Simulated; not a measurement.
# CuAs3 (built on the sites of a database entry of Sb3Au): following an unstable mode, part 2 of 2

Aim: this structure of CuAs3 (built on the sites of a database entry of Sb3Au) is to be tested for unstable modes, and one is followed downhill.

DFT PBEsol, scalar-relativistic, plane waves, PAW.

So far, highest frequency on the path or at a solved wavevector (cm⁻¹): step 2 (the dispersion) 189. Also lowest frequency on the path (cm⁻¹): step 2 -119.

The structure was built from a prototype and need not be the compound's stable phase.

### Step 6. Relaxing from the distorted cell

Starting from the lowest point found, all atoms and the cell are let go, so that strain and other modes of the same symmetry can join in.

Input file input.yaml:

```yaml
crystal:
  lattice:
    - [-2.5894909673, 2.5894909673, 2.5894909673]
    - [2.5894909673, -2.5894909673, 2.5894909673]
    - [2.5894909673, 2.5894909673, -2.5894909673]
  atoms:
    - { symbol: As, position: [0.0077235257, 0.5, 0.5077235257] }
    - { symbol: As, position: [0.5, 0.0, 0.5] }
    - { symbol: As, position: [0.4922764743, 0.5, -0.0077235257] }
    - { symbol: Cu, position: [0.0, 0.0, 0.0] }
kpoints:
  mp_grid: { grid: [10, 10, 10] }
hamiltonian:
  xc: pbesol
scf:
  occupations: { method: methfessel_paxton, width: 0.15 }
output:
  forces: true
  stress: true
  eigenvalues: true
relax:
  adjacent_minimum: "off"
  f_tol: 0.002
  max_steps: 120
  cell: { stress_tol: 0.03 }
```

The run is started by

```console
dft run input.yaml --threads 8 --pin off --max-ram 14336MiB --backend cpu --events-out ev --progress --plain --runs-dir out
```

Numbers of over 12 decimals in the logs are rounded to 6 here.

Output:

```text
[...]
Crystal: 4 atoms, lattice volume = 69.455 Å³
Basis set: ecut = 420 eV, 1409 PW (Γ), exchange–correlation on 60×60×60 points (8 copies of the dense FFT grid, shifted against one another)
Bands: 39, of which v1, the nominal top of the filled ones, is band 32 counted from 1 (31 counted from 0)
Symmetry: 8 space group operations
[...]
k-points: 102 of 1000 (time reversal used)
[...]
SCF iter   1: F=—  HF=-21027.248470 eV  |F-HF|=—  |Δ(HF+E_count)|=         —  Δρ=7.37e-3  dr2=2.12e-2  ethr=1.77e-3  ⟨swp⟩=5.4  Hψ=13724  notcnv=0  defer=24
[...]
SCF iter   7: F=-21027.244620 eV  HF=-21027.244620 eV  |F-HF|=1.81e-8  |Δ(HF+E_count)|=   1.38e-7  S|Δr|=    0.00e0  Δρ=8.49e-6  dr2=5.92e-8  ethr=1.56e-10  ⟨swp⟩=6.3  Hψ=18789  notcnv=0
SCF 1 converged in 7 iterations: F = -21027.244620 eV  dr2 = 5.92e-8
[...]
relax step   1: F+E_penalty+E_count = -21027.24461955 eV  Δ(F+E_penalty+E_count) = +0.000e0 eV  max|allowed force component| = 6.260e-3 eV/Å  Δτ_max = 0.0000 Å  P = +0.243 GPa  Ω = 69.455 Å³  (7 SCF iters, dr2 threshold 1.00e-7 eV, accepted)
Crystal: 4 atoms, lattice volume = 69.646 Å³
[...]
SCF iter   5: F=-21027.245521 eV  HF=-21027.245521 eV  |F-HF|=7.18e-8  |Δ(HF+E_count)|=   1.71e-7  S|Δr|=    0.00e0  Δρ=7.53e-6  dr2=3.96e-8  ethr=6.25e-10  ⟨swp⟩=5.1  Hψ=16964  notcnv=0
SCF 2 converged in 5 iterations: F = -21027.245521 eV  dr2 = 3.96e-8
relax step   2: F+E_penalty+E_count = -21027.24552105 eV  Δ(F+E_penalty+E_count) = -9.015e-4 eV  max|allowed force component| = 3.045e-2 eV/Å  Δτ_max = 0.0017 Å  P = -0.015 GPa  Ω = 69.646 Å³  energy of the carried Pulay correction = -4.748e-5 eV  (5 SCF iters, dr2 threshold 4.00e-7 eV, accepted)
Crystal: 4 atoms, lattice volume = 69.687 Å³
[...]
SCF iter   5: F=-21027.245993 eV  HF=-21027.245994 eV  |F-HF|=6.72e-8  |Δ(HF+E_count)|=   1.23e-7  S|Δr|=    0.00e0  Δρ=1.01e-5  dr2=5.80e-8  ethr=2.27e-10  ⟨swp⟩=5.1  Hψ=17018  notcnv=0
SCF 3 converged in 5 iterations: F = -21027.245993 eV  dr2 = 5.80e-8
relax step   3: F+E_penalty+E_count = -21027.24599347 eV  Δ(F+E_penalty+E_count) = -4.724e-4 eV  max|allowed force component| = 4.233e-2 eV/Å  Δτ_max = 0.0049 Å  P = -0.010 GPa  Ω = 69.687 Å³  energy of the carried Pulay correction = -5.746e-5 eV  (5 SCF iters, dr2 threshold 1.45e-7 eV, accepted)
[...]
relax step   4: F+E_penalty+E_count = -21027.24677825 eV  Δ(F+E_penalty+E_count) = -7.848e-4 eV  max|allowed force component| = 2.472e-2 eV/Å  Δτ_max = 0.0147 Å  P = +0.001 GPa  Ω = 69.836 Å³  energy of the carried Pulay correction = -9.429e-5 eV  (6 SCF iters, dr2 threshold 1.12e-7 eV, accepted)
[...]
relax step   5: F+E_penalty+E_count = -21027.24689380 eV  Δ(F+E_penalty+E_count) = -1.156e-4 eV  max|allowed force component| = 2.470e-4 eV/Å  Δτ_max = 0.0051 Å  P = -0.007 GPa  Ω = 69.901 Å³  energy of the carried Pulay correction = -1.104e-4 eV  (5 SCF iters, dr2 threshold 8.13e-8 eV, accepted)
Basis set: ecut = 420 eV, 1409 PW (Γ), exchange–correlation on 64×64×64 points (8 copies of the dense FFT grid, shifted against one another)
[...]
SCF iter   7: F=-21027.247010 eV  HF=-21027.247010 eV  |F-HF|=3.64e-12  |Δ(HF+E_count)|=  7.28e-12  S|Δr|=    0.00e0  Δρ=2.85e-8  dr2=8.28e-13  ethr=1.00e-12  ⟨swp⟩=5.0  Hψ=17130  notcnv=0
SCF 6 converged in 7 iterations: F = -21027.247010 eV  dr2 = 8.28e-13
relax step   6: F+E_penalty+E_count = -21027.24700996 eV  Δ(F+E_penalty+E_count) = -1.162e-4 eV  max|allowed force component| = 2.697e-4 eV/Å  Δτ_max = 0.0000 Å  P = -0.007 GPa  Ω = 69.901 Å³  stress off target by 2.50e-2 GPa  SCF on the basis re-selected at this cell (its energy is not comparable with the rows above)  (7 SCF iters)
basis re-selected at this cell: Δ(F+E_penalty+E_count) = -1.162e-4 eV, ΔP = -0.000 GPa vs the last step (what re-selecting the basis moved, of the pressure what is left beyond the Pulay correction that the steps carried, after the strain that the cell walked since its last selection, with what the two solves' SCF thresholds leave and, on support functions, any second-order correction that the steps lacked; it is no measure of the basis error at this ecutwfc). The dense FFT grid was sized anew with the basis: this SCF ran on 32×32×32 points, the steps before it on 30×30×30, so part of this shift can come from that change (see relax.cell in the input reference). [rest of the remark cut]
SCF converged after 7 iterations
[...]
Free energy (F): -21027.247010 eV
[...]
Internal energy: -21027.246587 eV  (E = F + TS)
E sigma→0 (E₀):  -21027.246904 eV
Entropy (-TS):   -0.000423 eV (-0.106 meV/atom)
Fermi energy:    12.596252 eV
[...]
--- Forces (eV/Å), atoms counted from 1 ---
  atom   1  As     0.00000000    -0.00026971    -0.00000000
  atom   2  As     0.00000000     0.00000000    -0.00000000
  atom   3  As    -0.00000000     0.00026971     0.00000000
  atom   4  Cu     0.00000000     0.00000000     0.00000000
  max |Σ_I F_I| component: 1.52e-17 eV/Å
--- Stress (GPa, compression-positive) ---
        0.002178       0.000000       0.000000
        0.000000      -0.024971       0.000000
        0.000000       0.000000       0.002178
  P = ⅓ Tr σ = -0.0069 GPa (-0.069 kbar)
--- Band table (eV; the first three rows and the last of 102) ---
  k-point 0: bands = [... 28 lower, 9.9839, 9.9968, 10.7332, 10.7332, 10.7416, 13.4554, 16.3328, 16.3328, ... 3 higher]
  k-point 1: bands = [... 28 lower, 9.6736, 9.7954, 10.4838, 10.6392, 11.2398, 13.9977, 16.5086, 16.7152, ... 3 higher]
  k-point 2: bands = [... 28 lower, 9.8065, 9.9564, 10.4096, 10.5004, 12.1620, 14.9587, 16.8366, 17.1055, ... 3 higher]
  k-point 101: bands = [... 28 lower, 9.8749, 9.8764, 12.5733, 12.5733, 12.6685, 15.0415, 19.8630, 19.8630, ... 3 higher]
--- Relaxed structure (5 steps of the walk, 5 accepted, 1 SCFs on fresh bases) ---
  F+E_penalty+E_count = -21027.24700996 eV   max|allowed force component| = 2.697e-4 eV/Å   (the final SCF, on the basis selected at the relaxed cell)
  cell:  # Å, volume = 69.9008 Å³
    - [-2.585164, 2.614845, 2.585164]
    - [2.585164, -2.614845, 2.585164]
    - [2.585164, 2.614845, -2.585164]
  atoms:
    - { symbol: As, position: [0.012826, 0.5, 0.512826] }
    - { symbol: As, position: [0.5, 0, 0.5] }
    - { symbol: As, position: [0.487174, 0.5, -0.012826] }
    - { symbol: Cu, position: [0, 0, 0] }
```

The job ended after 21 s (8 threads of Arm Neoverse V2, shared host; peak memory 0.6 GiB).

Relaxation path:

```tsv
step	energy less that of the first step (eV)	largest force component (eV/Å)	pressure (GPa)	volume (Å³)
1	0.0000	0.0063	0.24	69.45
2	-0.0009	0.0305	-0.02	69.65
3	-0.0014	0.0423	-0.01	69.69
4	-0.0022	0.0247	0.00	69.84
5	-0.0023	0.0002	-0.01	69.90
6*	-0.0024	0.0003	-0.01	69.90
```

Relaxation steps marked * repeat the geometry before them on a plane-wave basis chosen anew for their cell, so energy and pressure can jump there.

Forces are held to the 8 operations that the run works with; a distortion that breaks them can't arise in this run.

```tsv
conventional cell, symmetrised	before	after	change
a (Å)	5.179	5.170	-0.2 %
b (Å)	5.179	5.170	-0.2 %
c (Å)	5.179	5.230	+1.0 %
volume (Å³/atom)	17.36	17.48	+0.6 %
```

The atoms that moved most (Å, as changes of fractional coordinates times the final cell):

```tsv
atom	dx	dy	dz	length
As1	0.000	0.027	0.000	0.027
As3	0.000	-0.027	0.000	0.027
```

The relaxed structure:

```xyz
4
Lattice="-2.5852 2.6148 2.5852 2.5852 -2.6148 2.5852 2.5852 2.6148 -2.5852" Properties=species:S:1:pos:R:3 pbc="T T T"
As    2.5852    0.0671    0.0000
As    0.0000    2.6148    0.0000
As    0.0000   -0.0671    2.5852
Cu    0.0000    0.0000    0.0000
```

This step gave:

```
pressure        : -0.006872 GPa
volume per atom : 17.48 Å³
```

The distorted start has space group I-4m2; the relaxation ends in I-4m2.

### Step 7. The new phase in its own primitive cell

The relaxed structure is symmetrised, reduced to its primitive cell and relaxed tightly, as its phonons need.

input.yaml, the sections that differ from step 6:

```yaml
crystal:
  lattice:
    - [-2.5851639641, 2.5851639641, 2.6148448874]
    - [2.5851639641, -2.5851639641, 2.6148448874]
    - [2.5851639641, 2.5851639641, -2.6148448874]
  atoms:
    - { symbol: As, position: [0.5128258194, 0.0128258194, 0.5] }
    - { symbol: As, position: [0.5, 0.5, 0.0] }
    - { symbol: As, position: [0.9871741806, 0.4871741806, 0.5] }
    - { symbol: Cu, position: [0.0, 0.0, 0.0] }
relax:
  adjacent_minimum: "off"
  f_tol: 0.001
  max_steps: 60
  cell: { stress_tol: 0.01 }
# kpoints, hamiltonian, scf, output: as in step 6
```

Output:

```text
[...]
Crystal: 4 atoms, lattice volume = 69.901 Å³
Basis set: ecut = 420 eV, 1409 PW (Γ), exchange–correlation on 64×64×64 points (8 copies of the dense FFT grid, shifted against one another)
Bands: 39, of which v1, the nominal top of the filled ones, is band 32 counted from 1 (31 counted from 0)
Symmetry: 8 space group operations
[...]
k-points: 102 of 1000 (time reversal used)
[...]
--- Relaxed structure (2 steps of the walk, 2 accepted, 1 SCFs on fresh bases) ---
[...]
cell:  # Å, volume = 69.8942 Å³
    - [-2.585186, 2.585186, 2.614555]
    - [2.585186, -2.585186, 2.614555]
    - [2.585186, 2.585186, -2.614555]
  atoms:
    - { symbol: As, position: [0.512809, 0.012809, 0.5] }
    - { symbol: As, position: [0.500000, 0.500000, 0] }
    - { symbol: As, position: [0.987191, 0.487191, 0.5] }
    - { symbol: Cu, position: [0, 0, 0] }
[key lines of the parts left out:]
SCF converged after 6 iterations
Free energy (F): -21027.247011 eV
Fermi energy:    12.597794 eV
P = ⅓ Tr σ = 0.0008 GPa (0.008 kbar)
```

Run time: 11 s. Hardware: 8 threads; peak memory 0.59 GiB.

Little changed from the start: no atom moved by 0.005 Å and no cell edge by 0.1 %.

This step gave:

```yaml
pressure: 7.58e-4 GPa
volume_per_atom: 17.47 Å³
```

The largest force component left is 0.92 meV/Å and the pressure is 0.001 GPa, within the tolerances set. The cell now holds 17.47 Å³/atom.

### Step 8. Modes of the new phase

A relaxed structure may still be a saddle point, so its zone-centre modes are computed. No field response is asked, since the mesh shows no gap.

input.yaml, the sections that differ from step 7:

```yaml
crystal:
  lattice:
    - [-2.5851859607, 2.5851859607, 2.6145549288]
    - [2.5851859607, -2.5851859607, 2.6145549288]
    - [2.5851859607, 2.5851859607, -2.6145549288]
  atoms:
    - { symbol: As, position: [0.5128094591, 0.0128094591, 0.5] }
    - { symbol: As, position: [0.5, 0.5, 0.0] }
    - { symbol: As, position: [0.9871905409, 0.4871905409, 0.5] }
    - { symbol: Cu, position: [0.0, 0.0, 0.0] }
output:
  eigenvalues: true
phonons:
  method: dfpt
# kpoints, hamiltonian, scf: as in step 7
# relax: removed
```

Output:

```text
zone centre: on kpoints.mp_grid the ground state, and the responses unless they are solved on pairs of k-points, stand on 171 of the mesh's 1000 k-points, reduced under 4 symmetry operations, with k and −k counted as one. Each operation leaves every solved displacement unchanged or reverses it
[...]
Crystal: 4 atoms, lattice volume = 69.894 Å³
Basis set: ecut = 420 eV, 1409 PW (Γ), exchange–correlation on 64×64×64 points (8 copies of the dense FFT grid, shifted against one another)
Bands: 39, of which v1, the nominal top of the filled ones, is band 32 counted from 1 (31 counted from 0)
Symmetry: 8 space group operations
k-points: 171 of 1000 (irreducible under 4 space group operations, time reversal used)
[...]
SCF iter   1: F=—  HF=-21027.250956 eV  |F-HF|=—  |Δ(HF+E_count)|=         —  Δρ=7.33e-3  dr2=2.12e-2  ethr=1.77e-3  ⟨swp⟩=5.4  Hψ=23034  notcnv=0  defer=35
[...]
SCF iter  11: F=-21027.247011 eV  HF=-21027.247011 eV  |F-HF|=0.00e0  |Δ(HF+E_count)|=    0.00e0  S|Δr|=    0.00e0  Δρ=2.96e-8  dr2=8.92e-13  ethr=1.00e-12  ⟨swp⟩=8.5  Hψ=33261  notcnv=0
SCF 1 converged in 11 iterations: F = -21027.247011 eV  dr2 = 8.92e-13
[...]
DFPT response loops at Γ: preconditioner auto → Kerker (q_TF=auto, 2.689 Å⁻¹) (partly filled bands, converged f_vac=0.000); β = 1.00, the filter's whole step (`scf.mixing.beta` (0.50) is not read by the response loops under this deck's `scf.mixing.preconditioner`; to damp them name `kerker` or `kerker_dos`, under which they read `scf.mixing.beta`, and type it under 1.00, their step now; both keys bind the ground state too); Broyden in place of MSR1
SCF converged after 11 iterations
[...]
Free energy (F): -21027.247011 eV
[...]
Internal energy: -21027.246576 eV  (E = F + TS)
E sigma→0 (E₀):  -21027.246902 eV
Entropy (-TS):   -0.000435 eV (-0.109 meV/atom)
Fermi energy:    12.597793 eV
[...]
--- Band table (eV; the first three rows and the last of 171) ---
  k-point 0: bands = [... 28 lower, 9.9853, 9.9982, 10.7347, 10.7347, 10.7428, 13.4571, 16.3345, 16.3345, ... 3 higher]
  k-point 1: bands = [... 28 lower, 9.6791, 9.7982, 10.4513, 10.6455, 11.2418, 14.0117, 16.4988, 16.5817, ... 3 higher]
  k-point 2: bands = [... 28 lower, 9.8250, 9.9421, 10.4136, 10.4733, 12.1757, 14.9821, 16.8744, 16.9195, ... 3 higher]
  k-point 170: bands = [... 28 lower, 9.8762, 9.8778, 12.5754, 12.5754, 12.6693, 15.0437, 19.8648, 19.8648, ... 3 higher]
--- Phonons (Γ-DFPT): 7 representative perturbations + reference, on 171 of 1000 k-points (Σ response iterations 23) ---
  k mesh reduced under 4 symmetry operations, with k and −k counted as one. Each operation leaves every solved displacement unchanged or reverses it
  ASR residual: 1.358e-3 → 0.000e0 eV/Å²; symmetrization residual: 6.544e-5 eV/Å²
  ASR residual per site (eV/Å²): 9.07e-5 4.27e-5 9.07e-5 1.36e-3
[...]
non-analytic LO–TO correction: not included (Born effective charges unavailable; polar crystals: no LO–TO splitting at Γ)
```

Wall time 59 s (8 threads); peak memory 1.7 GiB.

Numbers from this step:

- sum-rule residual before enforcement: 0.001358 eV/Å²
- point group: -42m
- highest optical mode at the zone centre (no LO-TO term): 151.8 cm⁻¹
- lowest optical zone-centre mode: 24.93 cm⁻¹

Patterns of degenerate modes are one choice out of their space. Modes at Γ, with each element's share of the kinetic energy:

```tsv
mode	frequency (cm⁻¹)	symmetry	As %	Cu %
1	0.0	acoustic	78	22
2	0.0	acoustic	78	22
3	0.0	acoustic	78	22
4	24.9	E	100	0
5	24.9	E	100	0
6	89.3	B2	93	7
7	93.0	E	88	12
8	93.0	E	88	12
9	137.8	B2	29	71
10	149.1	A1	100	0
11	151.8	E	34	66
12	151.8	E	34	66
```

Displacements in mode 5 (24.9 cm⁻¹), the largest set to 1:
```
As1 -0.81 -0.01  0.00
As2  1.00  0.06  0.00
As3 -0.15 -0.05  0.00
Cu4 -0.04  0.00  0.00
```

Displacements in mode 9 (137.8 cm⁻¹), the largest set to 1:
```
As1  0.00  0.00 -0.15
As2  0.00  0.00 -0.55
As3  0.00  0.00 -0.15
Cu4  0.00  0.00  1.00
```

Before it was imposed, the acoustic sum rule was missed by 0.0014 eV/Å². Small misses are needed for a sound result but don't prove that mesh and cutoff are converged. The lowest optical mode is real, 24.9 cm⁻¹.

### Step 9. Summary of results

| Item | Value |
| --- | --- |
| unstable mode of the parent | q = (0, 0, 0), 51i cm⁻¹ |
| depth at the lowest point sampled | 0.28 meV/atom |
| largest atomic shift at that point | 0.04 Å |
| space group reached (within 0.01 Å) | I-4m2 |
| energy gained over the parent (first relaxation, on the mesh of the frozen mode) | 0.925 meV/atom |
| volume per atom, phase reached | 17.5 Å³ |
| lowest optical zone-centre mode, phase reached | 24.9 cm⁻¹ |
| highest optical mode at the zone centre (no LO-TO term), phase reached | 152 cm⁻¹ |

Along this mode the structure falls into I-4m2, 0.925 meV/atom below the parent. At the parent's cell the well is 0.28 meV/atom deep on the steps tried, with its lowest point at a shift of 0.04 Å. Relaxing atoms and cell changes the gain by +0.65 meV/atom against the lowest step (energies at zero smearing). Most of the total comes from this relaxation. The new phase has no imaginary mode at the zone centre of its cell; other wavevectors were not checked. How so shallow a well moves with the k mesh was not tested. Of the 4 patterns followed to their end from this parent, this one ends 0.682 meV/atom above the lowest, Fmm2. Another end point lies within 1 meV/atom; how such a difference moves with mesh and cutoff was not tested. Each path keeps the symmetry of its pattern, so a lower phase may lie along a pattern not tried. The q mesh stands for a supercell only 9.0 Å across, so branches between the solved wavevectors are rough. With no gap, or one that is small against the smearing, the frequencies hang on the k mesh and the smearing, most of all near Kohn anomalies. The starting cell was built on a prototype and not taken from a measurement, so the phase need not exist.

[Logs are printed without paths, hosts, clocks, repeated set-up lines and the standing remarks that a program may print on its own settings, such as how far it seeks lower states.]

[Hosts, paths, dates, database ids (printed as entryN), source tags and the programs' standing remarks are cut or masked in the printed files.]
